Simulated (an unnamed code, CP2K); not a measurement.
## Codes compared on random packing of Ta2O5 (77 atoms)

Wanted: errors of other methods on random packing of Ta2O5 (77 atoms). A plane-wave run serves as the reference.

Method: Kohn-Sham DFT, PBE, PAW, plane waves, in the unnamed code.

## Step 1: The structure

The cell holds 77 atoms: 22 Ta and 55 O. Its edges and angles: a = 10.328 Å, b = 10.328 Å, c = 10.328 Å, α = 90.0°, β = 90.0°, γ = 90.0°. 77 atoms (22 Ta, 55 O) packed at random in a cube at 7.33 g/cm³ and pushed apart as soft spheres, cations and anions kept from their own kind; a start for melting by ab initio MD, not an equilibrated structure. Then every atom was moved at random, 0.03 Å r.m.s. a Cartesian component.

## Step 2: Plane-wave reference

The PAW files are the set soft_2.

Contents of input.yaml:

```yaml
crystal:
  lattice:
    - [10.3279, 0.0, 0.0]
    - [0.0, 10.3279, 0.0]
    - [0.0, 0.0, 10.3279]
  atoms:
    - { symbol: Ta, position: [0.22708, 0.76587, 0.42161] }
    - { symbol: Ta, position: [0.93804, 0.94755, 0.75451] }
    - { symbol: Ta, position: [0.84347, 0.29851, 0.50462] }
    - { symbol: Ta, position: [0.35502, 0.96872, 0.08787] }
    [... 67 atom lines left out ...]
    - { symbol: O, position: [0.23092, 0.40867, 0.17638] }
    - { symbol: O, position: [0.49554, 0.47241, 0.64165] }
    - { symbol: O, position: [0.11664, 0.94986, 0.59542] }
    - { symbol: O, position: [0.42593, 0.63442, 0.45581] }
    - { symbol: O, position: [0.63866, 0.2246, 0.48444] }
    - { symbol: O, position: [0.93318, 0.79531, 0.19931] }
kpoints:
  mp_grid: { grid: [1, 1, 1] }
hamiltonian:
  xc: pbe
scf:
  occupations: { method: fermi_dirac, width: 0.05 }
output:
  forces: true
  eigenvalues: true
  populations: true
  stress: true
```

On the command line:

```bash
$ dft run input.yaml --threads 4 --pin off --max-ram 8192MiB --backend cpu --events-out ev --progress --plain --runs-dir out
```

The log of the run:

```text
[...]
Pseudopotentials: kind: paw
Pseudopotential: Ta, paw, valence charge 13, recommended cutoff 420 eV (normal), Ta.paw
Pseudopotential: O, paw, valence charge 6, recommended cutoff 420 eV (normal), O.paw
[...]
Crystal: 77 atoms, lattice volume = 1101.631 Å³
Basis set: ecut = 420 eV, 21559 PW (Γ), exchange–correlation on 144×144×144 points (8 copies of the dense FFT grid, shifted against one another)
Bands: 385, of which v1, the nominal top of the filled ones, is band 308 counted from 1 (307 counted from 0)
Symmetry: 1 space group operations
Space group: P1 (ITA 1), of the structure as read, at distance tolerance 1.0e-4 Å
k-points: 1
[...]
Initial density: superposition of atomic densities (neutral atoms: chi_scale 0, normalization atom), corrected by the library's trained network
Initial wavefunctions: pseudopotential atomic-orbital guess
[...]
SCF iter   1: F=—  HF=-249581.702114 eV  |F-HF|=—  |Δ(HF+E_count)|=         —  Δρ=2.35e-2  dr2=1.29e1  ethr=1.77e-3  ⟨swp⟩=6.0  Hψ=1426  notcnv=0  defer=29
preconditioner: auto → LDOS  [metal: Δε(μ)=0.038 eV  Ē_g=7.763 eV  σ=0.050 eV  W_gap=0.18  n_scr=256 (ndim 8)  ℏωp=23.5 eV  f_vac=0.040  D(μ)=64.38/eV (n_scr^D=618)  β→1.0]
[...]
SCF iter  13: F=—  HF=-249581.145843 eV  |F-HF|=—  |Δ(HF+E_count)|=   1.03e-8  Δρ=2.97e-6  dr2=1.11e-7  ethr=1.62e-11  ⟨swp⟩=10.0  Hψ=1297  notcnv=0
SCF iter  14: F=-249581.145843 eV  HF=-249581.145843 eV  |F-HF|=2.47e-8  |Δ(HF+E_count)|=   2.62e-9  Δρ=1.62e-6  dr2=3.14e-8  ethr=1.62e-11  ⟨swp⟩=3.0  Hψ=935  notcnv=0
SCF 1 converged in 14 iterations: F = -249581.145843 eV  dr2 = 3.14e-8
[...]
SCF converged after 14 iterations
Free energy (F): -249581.145843 eV
Harris-Foulkes:  -249581.145843 eV  (|F-HF|=2.47e-8)
Internal energy: -249580.523737 eV  (E = F + TS)
E sigma→0 (E₀):  -249580.834790 eV
Entropy (-TS):   -0.622106 eV (-8.079 meV/atom)
Fermi energy:    7.510280 eV
--- Per-component energies (eV) ---
[...]
Σ components = -249581.145843   (vs F -249581.145843, Δ=0.00e0)
--- Forces (eV/Å), atoms counted from 1 ---
  atom   1  Ta     3.72942248    -3.06703438     2.82751152
  atom   2  Ta    -3.38236022     1.39088387    -4.57973862
  atom   3  Ta    -2.86289875    -2.20353331     0.09794135
  atom   4  Ta    -2.97571995     0.85680137     1.30972665
[...]
atom  77  O     -0.25752114     1.58284024     3.41428193
  max |Σ_I F_I| component: 1.00e-4 eV/Å
--- Stress (GPa, compression-positive) ---
      -26.031389      -0.732396       3.452175
       -0.732396     -30.226888       2.983389
        3.452175       2.983389     -27.041547
  P = ⅓ Tr σ = -27.7666 GPa (-277.666 kbar)
--- Band table (eV) ---
  k-point 0: bands = ["-62.5035", "-62.4325", "-62.3809", "-62.0467", [... 369 levels ...], "10.2503", "10.2845", "10.3734", "10.4192", "10.4707", "10.5633", "10.5725", "10.6183", "10.6655", "10.6816", "10.7459", "10.7798"]
--- Löwdin populations: 77 sites ---
  site symbol       q [e]
     0     Ta     11.4395
     1     Ta     11.6919
     2     Ta     11.6854
[...]
76      O      6.5443
  spilling = 0.005057 (of n_electrons = 616.000000)
```

Wall time 17 s (4 threads of Arm Neoverse V2, shared host); peak memory 1.4 GiB.

Reading the cycles: dr2 is the Hartree energy of the density residual (eV), the measure of convergence; HF is the Harris–Foulkes estimate of the energy, which meets the free energy F at convergence.

The run gave:

| Item | Value |
| --- | --- |
| free energy | -249581.1458 eV |
| free energy per atom | -3241.3136 eV/atom |
| SCF cycles | 14 |
| pressure | -27.77 GPa |
| r.m.s. force component | 2.363 eV/Å |
| longest force | 9.25 eV/Å |
| Fermi energy | 7.51 eV |
| levels partly filled by over 2 per cent | 15 |
| spilling of the projection | 0.005057 |

Length of the force by element:

| element | coordination | atoms | mean length of the force (eV/Å) | spread | least | most |
| --- | --- | --- | --- | --- | --- | --- |
| O | all | 55 | 3.40 | 1.25 | 1.13 | 5.85 |
| Ta | all | 22 | 4.70 | 1.95 | 1.91 | 9.25 |

Löwdin charges by element (they lack the spilled electrons, 0.040 e an atom on average):

| element | coordination | atoms | mean charge (e) | spread | least | most |
| --- | --- | --- | --- | --- | --- | --- |
| O | all | 55 | -0.434 | 0.133 | -0.647 | -0.126 |
| Ta | all | 22 | 1.23 | 0.227 | 0.65 | 1.72 |

The levels nearest the highest filled one (over half full), pooled over k-points and spins:

| level less the highest filled one (eV) | occupation |
| --- | --- |
| -0.117 | 1.89 |
| -0.0922 | 1.83 |
| -0.054 | 1.67 |
| -0.0318 | 1.53 |
| -0.0273 | 1.50 |
| 0 | 1.27 |
| 0.0404 | 0.872 |
| 0.0807 | 0.513 |
| 0.0836 | 0.491 |
| 0.122 | 0.262 |
| 0.164 | 0.123 |
| 0.176 | 0.098 |

The run ends at a pressure of -27.77 GPa, with forces up to 9.3 eV/Å.

## Step 3: Local order

Density 7.33 g/cm³, 14.31 Å³ an atom.

Pair distribution functions g(r), in bins of 0.1 Å:

| r (Å) | total | O-O | O-Ta | Ta-Ta |
| --- | --- | --- | --- | --- |
| 2.05 | 0.00 | 0.00 | 0.00 | 0.00 |
| 2.15 | 0.32 | 0.62 | 0.00 | 0.00 |
| 2.25 | 3.13 | 3.45 | 3.37 | 0.00 |
| 2.35 | 3.34 | 1.48 | 6.33 | 0.00 |
| 2.45 | 1.57 | 1.53 | 1.93 | 0.00 |
| 2.55 | 1.14 | 1.43 | 1.00 | 0.00 |
| 2.65 | 1.43 | 1.07 | 1.35 | 4.09 |
| 2.75 | 1.45 | 1.23 | 1.05 | 4.81 |
| 2.85 | 1.17 | 1.15 | 1.26 | 0.91 |
| 2.95 | 1.19 | 1.46 | 0.92 | 0.83 |
| 3.05 | 0.64 | 0.88 | 0.39 | 0.40 |
| 3.15 | 0.62 | 0.64 | 0.44 | 1.47 |
| 3.25 | 0.70 | 0.72 | 0.83 | 0.00 |
| 3.35 | 0.79 | 0.98 | 0.65 | 0.33 |
| 3.45 | 0.90 | 0.93 | 0.92 | 0.62 |
| 3.55 | 0.70 | 0.64 | 0.64 | 1.44 |
| 3.65 | 0.80 | 1.05 | 0.49 | 0.83 |
| 3.75 | 0.76 | 0.82 | 0.72 | 0.51 |
| 3.85 | 0.94 | 0.94 | 1.08 | 0.25 |
| 3.95 | 1.10 | 0.97 | 1.12 | 1.86 |
| 4.05 | 1.21 | 1.38 | 1.06 | 0.89 |
| 4.15 | 0.82 | 0.60 | 1.09 | 0.84 |
| 4.25 | 1.09 | 1.02 | 1.12 | 1.40 |
| 4.35 | 1.13 | 0.86 | 1.42 | 1.34 |
| 4.45 | 1.06 | 1.11 | 1.02 | 0.92 |
| 4.55 | 1.16 | 1.20 | 1.09 | 1.22 |
| 4.65 | 1.13 | 1.34 | 0.97 | 0.66 |
| 4.75 | 1.05 | 1.15 | 0.90 | 1.12 |
| 4.85 | 1.17 | 1.03 | 1.33 | 1.23 |
| 4.95 | 0.95 | 0.92 | 0.86 | 1.63 |
| 5.05 | 1.09 | 1.07 | 1.11 | 1.14 |
| 5.15 | 0.94 | 0.98 | 0.90 | 0.82 |

Bonds by pair of elements; cutoffs follow the first minimum of g(r), held within bounds set by covalent radii, and pairs that aren't listed don't count as bonded:

| pair A-B | cutoff (Å) | bonds | mean length (Å) | spread (Å) | shortest (Å) | B about A | A about B |
| --- | --- | --- | --- | --- | --- | --- | --- |
| O-Ta | 2.76 | 116 | 2.41 | 0.138 | 2.24 | 2.11 | 5.27 |

The cutoff for O-Ta falls short of the minimum of g(r), so counts run low and odd coordinations can be artefacts.

How many atoms have how many bonded neighbours:

| element | mean | 0 | 1 | 2 | 3 | 4 | 5 | 6 | 7 | 8 |
| --- | --- | --- | --- | --- | --- | --- | --- | --- | --- | --- |
| O | 2.11 | 3 | 10 | 26 | 11 | 4 | 1 | 0 | 0 | 0 |
| Ta | 5.27 | 0 | 0 | 0 | 1 | 4 | 8 | 7 | 1 | 1 |

## Step 4: The other programs

The programs:
- CP2K 2026.2: Gaussian basis with GTH pseudopotentials and a plane-wave density; labels give functional, basis (MOLOPT sets; SR short-range, UZH the newer set with its own potentials), grid cutoff/relative cutoff and solver (OT: orbital transformation; TRS4, TC2, SIGN: linear-scaling purification with its sparsity filter), or its built-in tight binding.

All use the same cell and atoms; the electronic-structure runs use the same k-mesh, and an electronic temperature of 580 K (0.05 eV) where levels are smeared.

Differences are against the plane-wave reference, forces as r.m.s. over components; share is that over the reference's r.m.s. force, slope the least-squares factor from reference forces to these. Total energies of different programs have different zeros and aren't compared.

| run | Δ force, r.m.s. (meV/Å) | share (%) | slope | Δ pressure (GPa) | cores | CPU time | memory (GiB) |
| --- | --- | --- | --- | --- | --- | --- | --- |
| reference | - | - | - | - | 4 | 62 s | 1.4 |
| CP2K PBE, DZVP-MOLOPT-SR, 300/50 Ry, diagonalisation (coarse) | 104 | 4.41 | 0.998 | -0.590 | - | - | - |
| CP2K PBE, DZVP-MOLOPT-SR, 600/50 Ry, diagonalisation | 46.3 | 1.96 | 1.003 | -0.743 | - | - | - |
| CP2K RPBE, PBE potentials, DZVP-MOLOPT-SR, 600/50 Ry, diagonalisation | 98.7 | 4.18 | 1.005 | 2.26 | - | - | - |

Rows marked coarse were listed beforehand as settings not expected to be converged; some can still land near the reference.

CPU time is summed over cores on a shared host, where runs went side by side, so it is rough.

Runs without a result: CP2K GFN1-xTB, diagonalisation (not converged); CP2K PBE, SZV-MOLOPT-SR, 600/50 Ry, diagonalisation (cut off at its time limit).

Mean charges by element (e), by run and scheme:

| run | scheme | Ta | O |
| --- | --- | --- | --- |
| reference | Löwdin | +1.23 | -0.43 |
| CP2K PBE, DZVP-MOLOPT-SR, 600/50 Ry, diagonalisation | Mulliken | +0.78 | -0.31 |
| CP2K PBE, DZVP-MOLOPT-SR, 600/50 Ry, diagonalisation | Hirshfeld | +0.47 | -0.19 |
| CP2K RPBE, PBE potentials, DZVP-MOLOPT-SR, 600/50 Ry, diagonalisation | Mulliken | +0.83 | -0.33 |
| CP2K RPBE, PBE potentials, DZVP-MOLOPT-SR, 600/50 Ry, diagonalisation | Hirshfeld | +0.49 | -0.19 |

The reference's Löwdin charges lack the electrons that the projection spills, 0.040 e an atom on average.

Within one program, basis, potentials and functional, energies share a zero. Each run against its twin at the usual cutoff or grid and solver:

| run | twin | Δ energy (meV/atom) | Δ force, r.m.s. (meV/Å) |
| --- | --- | --- | --- |
| CP2K PBE, DZVP-MOLOPT-SR, 300/50 Ry, diagonalisation | DZVP-MOLOPT-SR, 600/50 Ry, diagonalisation | -3.71 | 106 |

## Step 5: Outcome

```
reference r.m.s. force component                       : 2.36 eV/Å
nearest in forces                                      : CP2K PBE, DZVP-MOLOPT-SR, 600/50 Ry, diagonalisation, 2.0 %
farthest in forces                                     : CP2K PBE, DZVP-MOLOPT-SR, 300/50 Ry, diagonalisation (coarse), 4.4 %
```

In words: The PBE run in local orbitals, coarse settings apart, differs by 2.0 % (CP2K PBE, DZVP-MOLOPT-SR, 600/50 Ry, diagonalisation); basis, grid and potentials can all enter. Rows with another functional or a dispersion term differ by 4.2 % (CP2K RPBE, PBE potentials, DZVP-MOLOPT-SR, 600/50 Ry, diagonalisation), which mixes the change of model with differences of basis and potentials, some of them made for another functional. CP2K RPBE, PBE potentials, DZVP-MOLOPT-SR, 600/50 Ry, diagonalisation needed 110 SCF steps. Runs with settings chosen to be coarse differ by 4.4 % (CP2K PBE, DZVP-MOLOPT-SR, 300/50 Ry, diagonalisation), their programs' other errors included. Charges hang on scheme and program or settings: among these rows the mean for Ta runs from +0.47 to +1.23 e. In the reference: 15 levels are partly filled, by over 2 % (at Γ alone): at this level the cell shows no clear gap. Levels of broken or missing bonds inside a gap of the host would look the same. In the reference: mean Löwdin charges: O -0.43, Ta +1.23 e (they miss 0.51 % of the electrons, so they add up to more than the cell's charge). The reference's stress is far from hydrostatic: its diagonal is -26.0, -30.2, -27.0 GPa, compression counted positive. The reference's pressure of -28 GPa belongs to a cell and atoms that aren't relaxed at this level. The electronic-structure runs sample only Γ, in a cell whose shortest periodic width is 10 Å, which is coarse for a cell with partly filled levels. Spin–orbit coupling is left out, which matters for the levels of the heavy elements.

[Also dropped from logs without a mark: logging warnings of Python, and SIESTA's first energy breakdown and zero terms.]

[Logs are printed without paths, hosts, clocks, repeated set-up lines and the standing remarks that a program may print on its own settings, such as how far it seeks lower states.]

[Hosts, paths, dates, database ids (printed as entryN), source tags and the programs' standing remarks are cut or masked in the printed files.]
